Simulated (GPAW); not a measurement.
# Screening of a field by 2H-WOS monolayer, part 2 of 2

Wanted: the out-of-plane polarisability of 2H-WOS monolayer.

GPAW 26.7.0; GPAW, PAW setups; layer in a repeated cell with vacuum, relaxation of atoms and in-plane cell (the session's first sound run).

So far. Step 5 (In a field): The dipole is now -0.0899 e Å, against -0.071 in the run without a field. Step 8 (Field on): The dipole is now -0.0531 e Å, against -0.071 in the run without a field.

### 9. Field on

Level of this step: GPAW, PAW setups; slab in vacuum (GPAW).

Contents of run.py:

```python
import json
import numpy as np
from ase import Atoms
from gpaw import GPAW, PW
from gpaw.external import ConstantElectricField

slab = Atoms(
    ['S', 'W', 'O'],
    positions=[
        [-0.00000, 1.72636, 7.00000],
        [0.00000, -0.00000, 8.64129],
        [0.00000, 1.72636, 9.81273]],
    cell=[[2.99015, 0.0, 0.0], [-1.49508, 2.58955, 0.0], [0.0, 0.0, 16.8127]],
    pbc=[True, True, False])

slab.calc = GPAW(mode=PW(500), xc='PBE', kpts={'size': (12, 12, 1), 'gamma': True},
                 occupations={'name': 'fermi-dirac', 'width': 0.05}, nbands='160%',
                 convergence={'density': 1e-05}, maxiter=200,
                 poissonsolver={'dipolelayer': 'xy'},
                 external=ConstantElectricField(0.2, [0, 0, 1]),
                 symmetry={'tolerance': 1e-3}, txt='slab.txt')
result = {}
energy = slab.get_potential_energy()
fermi = slab.calc.get_fermi_level()
v = slab.calc.get_electrostatic_potential().mean((0, 1)) - fermi
n = slab.calc.get_pseudo_density().mean((0, 1))
L = slab.cell[2, 2]
z = np.arange(len(v)) * L / len(v)
low, high = slab.positions[:, 2].min(), slab.positions[:, 2].max()
below, above = np.interp([low - 4.8, high + 4.8], z, v)
slopes = [np.interp(x, z, np.gradient(v, z)) for x in (low - 4.8, high + 4.8)]
eps = np.array([[slab.calc.get_eigenvalues(k, s) for k in range(len(slab.calc.get_ibz_k_points()))]
                for s in range(slab.calc.get_number_of_spins())]) - fermi
top, bottom = eps[eps < 0].max(), eps[eps > 0].min()
dipole = slab.get_dipole_moment()[2]
print(f'energy {energy:.4f} eV, Fermi level {fermi:.4f} eV, dipole {dipole:.5f} e A')
print(f'potential 4.8 A off the faces, from the Fermi level: lower {below:.4f} eV, upper {above:.4f} eV')
print(f'slope of the potential there: lower {slopes[0]:.5f}, upper {slopes[1]:.5f} eV/A')
print(f'nearest levels on the mesh: {top:.4f} and {bottom:.4f} eV')
print('magnetic moment', round(slab.get_magnetic_moment(), 3))
result.update(energy=energy, fermi=fermi, dipole=dipole, below=below, above=above, slopes=slopes, edges=[top, bottom],
              z=z.tolist(), v=v.tolist(), n=n.tolist(), positions=slab.positions.tolist(),
              forces=slab.get_forces(apply_constraint=False).tolist(), moments=slab.get_magnetic_moments().tolist())
json.dump(result, open('result.json', 'w'))
```

The run is started by

```
> OMP_NUM_THREADS=1 OPENBLAS_NUM_THREADS=1 python run.py
```

The log of the run:

```text
energy -24.2885 eV, Fermi level -0.0765 eV, dipole -0.03460 e A
potential 4.8 A off the faces, from the Fermi level: lower 4.4977 eV, upper 5.3049 eV
slope of the potential there: lower -0.00022, upper 0.00080 eV/A
nearest levels on the mesh: -0.8128 and 0.8408 eV
magnetic moment 0.0
```

It took 1.7 min on 1 thread of Arm Neoverse V1, shared host; peak memory 0.33 GiB.

Electrostatic potential energy of an electron (without an applied field's), less the Fermi level, planar mean against z:

```tsv
z (Å)	electrostatic potential energy of an electron (without an applied field's), less the Fermi level, planar mean (eV)
0.0	4.90
0.5	4.50
1.0	4.50
1.5	4.50
2.0	4.50
2.5	4.50
3.0	4.50
3.5	4.50
4.0	4.49
4.5	4.47
5.0	4.38
5.5	3.98
6.0	1.99
6.5	-6.80
7.0	-23.0
7.5	-9.78
8.0	-11.6
8.5	-27.2
9.0	-20.9
9.5	-10.9
10.0	-7.76
10.5	3.18
11.0	4.99
11.5	5.25
12.0	5.29
12.5	5.30
13.0	5.30
13.5	5.30
14.0	5.30
14.5	5.30
15.0	5.31
15.5	5.31
16.0	5.31
16.5	5.23
```

The dipole is now -0.0346 e Å, against -0.071 in the run without a field.

### 10. Field on

run.py: that of step 9 with these lines changed.

```diff
@@ -19,3 +19,3 @@
                  poissonsolver={'dipolelayer': 'xy'},
-                 external=ConstantElectricField(0.2, [0, 0, 1]),
+                 external=ConstantElectricField(0.3, [0, 0, 1]),
                  symmetry={'tolerance': 1e-3}, txt='slab.txt')
```

The log of the run:

```text
energy -24.2860 eV, Fermi level -0.0951 eV, dipole -0.01610 e A
potential 4.8 A off the faces, from the Fermi level: lower 4.7406 eV, upper 5.1154 eV
slope of the potential there: lower -0.00025, upper 0.00080 eV/A
nearest levels on the mesh: -0.8103 and 0.8394 eV
magnetic moment 0.0
```

Elapsed: 1.7 min, on 1 thread; peak memory 0.33 GiB.

The electrostatic potential energy of an electron (without an applied field's), less the Fermi level, planar mean by z:

```tsv
z (Å)	electrostatic potential energy of an electron (without an applied field's), less the Fermi level, planar mean (eV)
0	4.93
1	4.74
2	4.74
3	4.74
4	4.73
5	4.62
6	2.20
7	-22.9
8	-11.6
9	-20.9
10	-7.90
11	4.81
12	5.11
13	5.11
14	5.12
15	5.12
16	5.12
```

The dipole is now -0.0161 e Å, against -0.071 in the run without a field.

### 11. The series

The members are put on one axis.

This step: induced dipole against applied field (GPAW 26.7.0).

Dipole along the normal against field:

```tsv
field (V/Å)	dipole along the normal (e·Å)
-0.200	-0.108
-0.100	-0.0899
-0.050	-0.0807
0.000	-0.0713
0.050	-0.0623
0.100	-0.0531
0.200	-0.0346
0.300	-0.0161
```

### 12. Summary of results

```yaml
work_function_upper_and_lower_face_fermi_level_placed_in_the_gap_by_the_smearing: 5.686 and 4.016 eV
ionisation_energy_from_the_upper_face_highest_filled_level_on_the_mesh: 6.50 eV
electron_affinity_from_the_upper_face_lowest_empty_kohn_sham_level_on_the_mesh: 4.84 eV
dipole_along_the_normal: -0.0713 e Å
induced_dipole_per_field: 0.184 e Å per V/Å
out_of_plane_polarisability_per_area_alpha_eps_0_a: 4.31 Å
```

What this shows: The field induces 0.184 e Å per V/Å, a polarisable thickness α/(ε0 A) of 4.31 Å beside 2.81 Å between the outermost nuclei. A perfect conductor would give the distance between its two image planes; a dielectric of thickness t gives t(1 - 1/ε). The two faces differ by 1.7 eV, the step that the slab's dipole makes (e p/(ε0 A) gives 1.7 eV), so the dipole layer is needed. The levels nearest the Fermi level on the mesh lie 1.66 eV apart, so the slab is gapped there: the smearing puts the Fermi level inside the gap, and from either face the ionisation energy is the work function plus 0.82 eV. Both are Kohn-Sham levels on the mesh, and semilocal gaps are too small, so the affinity tends to come out too large and the ionisation energy too small. The induced dipole is linear in the field over this range. With elements this heavy, spin-orbit coupling can move band edges by tenths of an eV. The relaxation of atoms and cell ran in a fully periodic cell without the dipole layer, so the atoms of this polar layer felt a small spurious field. The layer's cell and atoms come from the relaxation; spin-orbit coupling and temperature are left out.

[Logs are printed without paths, hosts, clocks, repeated set-up lines and the standing remarks that a program may print on its own settings, such as how far it seeks lower states.]

[Hosts, paths, dates, database ids (printed as entryN), source tags and the programs' standing remarks are cut or masked in the printed files.]
